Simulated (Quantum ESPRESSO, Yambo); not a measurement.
# A GW chain in Yambo: Te2W (2H monolayer), part 3 of 3

How does a plane-wave GW calculation on Te2W (2H monolayer) run from the first input to the gap?

Quantum ESPRESSO 7.5 and Yambo 5.3.0; PBE and many-body steps on it, plane waves. Known limits of the many-body steps: not at the basis limit; no spin-orbit coupling.

So far. Step 3 (Bands along the symmetry lines): The gap is 1.052 eV, as in the run before at this level. Step 4 (Empty states on the mesh, 6×6×1 mesh, 92 bands): On this mesh the gap is 1.052 eV.

**6. Screening and self-energy, 6×6×1 mesh, 92 bands, screening to 74.8 eV**

Now the one-shot GW correction: screening in the RPA, then the self-energy of the levels asked for.

This step: G0W0 on PBE, plane waves, norm-conserving pseudopotentials.

Input file gw1.in:

```
HF_and_locXC
gw0
dyson
ppa
em1d
rim_cut
rim_w
RandQpts= 3000000
RandGvec= 100 RL
CUTGeo= "slab z"
RandGvecW= 9 RL
EXXRLvcs= 88 Ry
VXCRLvcs= 352 Ry
Chimod= "HARTREE"
% BndsRnXp
 1 | 92 |
%
NGsBlkXp= 5.5 Ry
% LongDrXp
 1 | 1 | 0 |
%
% GbndRnge
 1 | 92 |
%
DysSolver= "n"
ExtendOut
PPAPntXp= 27.21138 eV
% QPkrange
 7 | 7 | 30 | 33 |
 1 | 1 | 30 | 33 |
%
```

On the command line:

```sh
$ OMP_NUM_THREADS=1 mpirun -n 4 yambo -F gw1.in -J gw1 -C gw1 > gw1.log
```

Output:

```text
 Yambo, version 5.3.0

 [02] CORE Variables Setup
 =========================

  [... cell, symmetries and grids as in the set-up ...]

  [02.05] Energies & Occupations
  ==============================

  [X] === General ===
  [X] Electronic Temperature                        :  0.000000  0.000000 [eV K]
  [X] Bosonic    Temperature                        :  0.000000  0.000000 [eV K]
  [X] Finite Temperature mode                       : no
  [X] El. density                                   :  0.33169E+24 [cm-3]
  [X] Fermi Level                                   :  2.903854 [eV]

  [X] === Gaps and Widths ===
  [X] Conduction Band Min                           :  1.051632 [eV]
  [X] Valence Band Max                              :  0.000000 [eV]
  [X] Filled Bands                                  :  31
  [X] Empty Bands                                   :   32   92
  [X] Direct Gap                                    :  1.051632 [eV]
  [X] Direct Gap localized at k                     :   7
  [X] Indirect Gap                                  :  1.051632 [eV]
  [X] Indirect Gap between kpts                     :   7   7
  [X] Last valence band width                       :  0.859828 [eV]
  [X] 1st conduction band width                     :  1.956923 [eV]

 [03] Transferred momenta grid and indexing
 ==========================================

 IBZ Q-points                                      :   7
 BZ  Q-points                                      :   36

 K/Q-points units:
 rlu = crystal or reduced units; cc = cartesian coordinates; iku = interal k-units

 Q [1]          [rlu]:  0.000000  0.000000  0.000000
 Q [2]          [rlu]: -0.18143E-16  0.16667       0.0000
 Q [3]          [rlu]: -0.36286E-16  0.33333       0.0000
 Q [4]          [rlu]:  0.54429E-16 -0.50000       0.0000
 Q [5]          [rlu]:  0.166667  0.166667  0.000000
 Q [6]          [rlu]:  0.166667  0.333333  0.000000
 Q [7]          [rlu]:  0.333333  0.333333  0.000000

 [04] Coloumb potential Random Integration (RIM)
 ===============================================

 Performing RIM of v_slab

  [04.01] RIM initialization
  ==========================

  * Diagonal components only detected *

  8 x (sBL volume)        :  0.043699 [a.u.]
  sBZ random points       :  3000000
  Points outside the sBZ  :  24001124
  RL volume               :  0.196647 [a.u.]
  Integrated volume       :  0.196638 [a.u.]

  [04.02] RIM integrals
  =====================

  Gamma point sphere radius             :  0.042166 [a.u.]
  Points outside the sphere             :  2398760
  [Int_sBZ(q=0) 1/q^2]*(Vol_sBZ)^(-1/3) =:  7.597064
                                 should be <:  7.795600

  Summary of Coulomb integrals for non-metallic bands |Q|[au] RIM/Bare

  Q [1] 0.100000E-4 0.974532 * Q [2] 0.179581 1.053537
  Q [5] 0.311044 1.038070 * Q [3] 0.359163 1.031120
  Q [6] 0.475128 1.019383 * Q [4] 0.538744 1.015635
  Q [7] 0.622088 1.011488
  Non-periodic chartesian directions : none
  Optical renormalization            :  32.12534 [au]
  Polarizability dimension           : length

 [05] Coloumb potential CutOffslab
 =================================

 Cut directionsZ
 Slab Cutoff:Z
 Symmetry test passed : yes

 [06] Dipoles
 ============

  [06.01] Setup: observables and procedures
  =========================================

  [WARNING] [x,Vnl] slows the Dipoles computation. To neglect it rename the ns.kb_pp file

 [07] Dynamic Dielectric Matrix (PPA)
 ====================================

 [WR./gw1//ndb.pp]---------------------------------------------------------------
  Brillouin Zone Q/K grids (IBZ/BZ)                :    7   36    7   36
  RL vectors                                       :  21101 [WF]
  Coulomb cutoff potential                         : slab z
  Electronic Temperature                           :  0.000000 [K]
  Bosonic    Temperature                           :  0.000000 [K]
  PPA    diel. fun.  energies                      : Perdew, Burke & Ernzerhof(X)+Perdew, Burke & Ernzerhof(C)
  wavefunctions                                    : Perdew, Burke & Ernzerhof(X)+Perdew, Burke & Ernzerhof(C)
  Global Gauge                                     : length
  X matrix size                                    :   343
  X band range                                     :    1   92
  X e/h energy range                               : -1.000000 -1.000000 [eV]
  X Time ordering                                  : R
  X Hxc Kernel                                     : HARTREE
  X Drude frequency                                :  0.000000  0.000000
  X poles                                          :  100.0000 [o/o]
  RL vectors in the sum                            :  21101
  [r,Vnl] included                                 : yes
  Field direction                                  :  0.707107E-5  0.707107E-5   0.00000
  BZ energy Double Grid                            : no
  BZ energy DbGd points                            : 0
  BZ Q point size factor                           : -1.000000
  X Optical Averaged directions                    : none

 [08] Local Exchange-Correlation + Non-Local Fock
 ================================================

 [VXC] Plane waves :  140513
 [EXS] Plane waves :  17501

 QP @ state[ 1 ] K range:  1  1
 QP @ state[ 1 ] b range:   30   33
 QP @ state[ 2 ] K range:   7   7
 QP @ state[ 2 ] b range:   30   33

 [xc] Functional : Perdew, Burke & Ernzerhof(X)+Perdew, Burke & Ernzerhof(C)
 [xc] LIBXC used to calculate xc functional
  PP Number of Atomic Species                      :  2
  NLCC RL compoments                               :  140513
  PP Number of Atomic Species                      :  2
  NLCC RL compoments                               :  140513

 [xc] E_xc :  -48.53674 [Ha]
      E_xc :  -97.07348 [Ry]

  Local XC kind (lXC) : Perdew, Burke & Ernzerhof(X)+Perdew, Burke & Ernzerhof(C)
  Non-Local XC kind (nlXC) : Hartree-Fock

  Corrections @ K [1] :  [eV]
 <30|nlXC|30> = -16.56205 -0.11468E-17 <30|lXC|30> = -15.69476  0.000000
 <31|nlXC|31> = -14.81687 -0.13084E-16 <31|lXC|31> = -14.15363 -0.18882E-15
 <32|nlXC|32> = -10.57774  0.12465E-17 <32|lXC|32> = -14.71677 -0.47204E-16
 <33|nlXC|33> = -10.57774  0.39938E-17 <33|lXC|33> = -14.71677 -0.37763E-15

  Corrections @ K [7] :  [eV]
 <30|nlXC|30> = -16.28049 -0.12538E-16 <30|lXC|30> = -14.08999 -0.18882E-15
 <31|nlXC|31> = -14.70542 -0.68291E-17 <31|lXC|31> = -14.67974 -0.14161E-15
 <32|nlXC|32> = -11.44406 -0.11270E-17 <32|lXC|32> = -15.56507  0.59005E-17
 <33|nlXC|33> = -9.681066  0.35648E-18 <33|lXC|33> = -13.95711 -0.94408E-16

  [08.01] Hartree-Fock occupations report
  =======================================

  [Hartree-Fock] === General ===
  [Hartree-Fock] Electronic Temperature             :  0.000000  0.000000 [eV K]
  [Hartree-Fock] Bosonic    Temperature             :  0.000000  0.000000 [eV K]
  [Hartree-Fock] Finite Temperature mode            : no
  [Hartree-Fock] El. density                        :  0.33169E+24 [cm-3]
  [Hartree-Fock] Fermi Level                        :  2.903854 [eV]

  [Hartree-Fock] === Gaps and Widths ===
  [Hartree-Fock] Conduction Band Min                :  1.343402 [eV]
  [Hartree-Fock] Valence Band Max                   : -0.025682 [eV]
  [Hartree-Fock] Filled Bands                       :  31
  [Hartree-Fock] Empty Bands                        :   32   92
  [Hartree-Fock] Direct Gap                         :  1.972921 [eV]
  [Hartree-Fock] Direct Gap localized at k          :   5
  [Hartree-Fock] Indirect Gap                       :  1.369085 [eV]
  [Hartree-Fock] Indirect Gap between kpts          :   7   5
  [Hartree-Fock] Last valence band width            :  1.145660 [eV]
  [Hartree-Fock] 1st conduction band width          :  5.804181 [eV]

 [09] Dyson equation: Newton solver
 ==================================

  [09.01] RIM-W interpolation
  ===========================

  [WARNING] RIM-W works only for 2D semiconductors with slab cutoff
  Found compatible q grid: 2D
  q_min[ 1 ]:  0.16667      0.21503E-11   0.0000     [rlu]
   0.166667  0.083333  0.000000 [iku]
  q_min[ 2 ]:  0.18143E-16  0.16667       0.0000     [rlu]
   0.18143E-16  0.16667       0.0000     [iku]
  G-vectors :   9
  G-vectors loaded:   63
  Number of interpolated frequencies:  2

  Evaluating coefficients q = 0
  Evaluating coefficients q = 0

  [09.02] RIM-W integrals
  =======================

  8 x (sBL volume)        :  0.043699 [a.u.]
  sBZ random points       :  3000000
  Points outside the sBZ  :  24001124
  RL volume               :  0.196647 [a.u.]
  Integrated volume       :  0.196638 [a.u.]

  [09.03] RIM integrals
  =====================

  Comparison between head Wc = W - v averages: < Wc > [au] RIM-W/RIM

   < -Wc [Q = 1] > 0.427862E-1 0.852869E-4 * < -Wc [Q = 2] > 0.005414 0.005231
   < -Wc [Q = 3] > 0.966527E-3 0.948333E-3 * < -Wc [Q = 4] > 0.329588E-3 0.326237E-3
   < -Wc [Q = 5] > 0.001402 0.001369 * < -Wc [Q = 6] > 0.464042E-3 0.458983E-3
   < -Wc [Q = 7] > 0.222674E-3 0.221244E-3

  Comparison between head Wc = W - v averages: < Wc > [au] RIM-W/RIM

   < -Wc [G = 1,G`=0] > 0.427862E-1 0.852869E-4 * < -Wc [G = 2,G`=0] >-0.002463 0.000000
   < -Wc [G = 3,G`=0] >-0.002463 0.000000 * < -Wc [G = 4,G`=0] >-0.345471E-4  0.00000
   < -Wc [G = 5,G`=0] >-0.345471E-4  0.00000 * < -Wc [G = 6,G`=0] > 0.175103E-3  0.00000
   < -Wc [G = 7,G`=0] > 0.175103E-3  0.00000 * < -Wc [G = 8,G`=0] >-0.177991E-4  0.00000
   < -Wc [G = 9,G`=0] >-0.177991E-4  0.00000

 [10] G0W0 (W PPA)
 =================

 [  GW  ] Bands range     :    1   92
 [GW/PPA] G damping       :  0.100000 [eV]

 QP @ state[ 1 ] K range:  1  1
 QP @ state[ 1 ] b range:   30   33
 QP @ state[ 2 ] K range:   7   7
 QP @ state[ 2 ] b range:   30   33

  Sc/G bands                                       :    1   92
  Sc/G damping                                     :  0.100000 ev
  Sc bands terminator                              : no
  Sx RL components                                 :  17501

  QP @ state[ 1 ] K range                          :  1  1
  QP @ state[ 1 ] b range                          :   30   33
  QP @ state[ 2 ] K range                          :   7   7
  QP @ state[ 2 ] b range                          :   30   33
  GF energies kind                                 : Perdew, Burke & Ernzerhof(X)+Perdew, Burke & Ernzerhof(C)
  GF WF`s kind                                     : Perdew, Burke & Ernzerhof(X)+Perdew, Burke & Ernzerhof(C)
  Xs energies kind                                 : Perdew, Burke & Ernzerhof(X)+Perdew, Burke & Ernzerhof(C)
  Xs WF`s kind                                     : Perdew, Burke & Ernzerhof(X)+Perdew, Burke & Ernzerhof(C)

 [14] Game Over & Game summary
```

This step gave:

```
G0W0 gap on the points computed              : 1.763 eV
starting gap on the mesh                     : 1.052 eV
k of the valence top                         : 0.3333, 0.3333, 0
k of the conduction bottom                   : 0.3333, 0.3333, 0
least direct G0W0 gap on the computed points : 1.763 eV
Z at the valence top                         : 0.7306
Z at the conduction bottom                   : 0.7260
```

The gap on the mesh goes from 1.05 eV to 1.76 eV, a correction of +0.71 eV.

Limits: finite bands, cutoff and mesh; no spin-orbit coupling. v1 is the top filled band, c1 the lowest empty one. The levels before and after the correction (eV, zero at the valence-band top of each column):

```csv
,conduction bottom,valence top
Kohn-Sham,1.05,0.00
G0W0,1.76,0.00
```

```csv
,level,energy (eV)
Kohn-Sham,(0.333 0.333 0) v2,-1.894
Kohn-Sham,(0.333 0.333 0) v1,0.000
Kohn-Sham,(0.333 0.333 0) c1,1.052
Kohn-Sham,(0.333 0.333 0) c2,2.068
G0W0,(0.333 0.333 0) v2,-2.314
G0W0,(0.333 0.333 0) v1,0.000
G0W0,(0.333 0.333 0) c1,1.763
G0W0,(0.333 0.333 0) c2,2.644
```

**7. Where the time went**

Times are wall times on the hardware named with each run, good to a factor of about two.

```csv
step,time,memory (GiB)
ground state,98 s,0.92
bands along the symmetry lines,27 s,0.64
empty states on the mesh,55 s,0.97
```

**8. What came out**

```
PBE gap              : 1.05 eV, direct
G0W0 gap on the mesh : 1.76 eV
GW settings          : 6×6×1 mesh, 92 bands, screening to 74.8 eV, Godby-Needs plasmon pole
known limits         : not at the basis limit; no spin-orbit coupling
```

G0W0 moves the gap on the mesh from 1.05 eV to 1.76 eV (+0.71 eV), with Z of 0.73 and 0.73 at the edges. Only 2 of the mesh's irreducible points were corrected, so a valley elsewhere could overtake. The dearest step here is «screening and self-energy». Bands and cutoff are finite, so the gap is not at the basis limit. The miss can reach some tenths of an eV and take either sign; the mesh is an error of its own. In the G0W0 run levels were corrected at 2 k points alone, so a gap called «on the mesh» is the least over those, and an edge elsewhere would be missed. The many-body steps are scalar-relativistic: spin-orbit coupling is not in them.

[Paths, hosts, dates, memory and timing lines, banners, echoed tables and standing remarks are left out of the program output.]

[Logs are printed without paths, hosts, clocks, repeated set-up lines and the standing remarks that a program may print on its own settings, such as how far it seeks lower states.]

[Runs of the session that timed out or met a known fault of the program may be left out.]

[Hosts, paths, dates, database ids (printed as entryN), source tags and the programs' standing remarks are cut or masked in the printed files.]
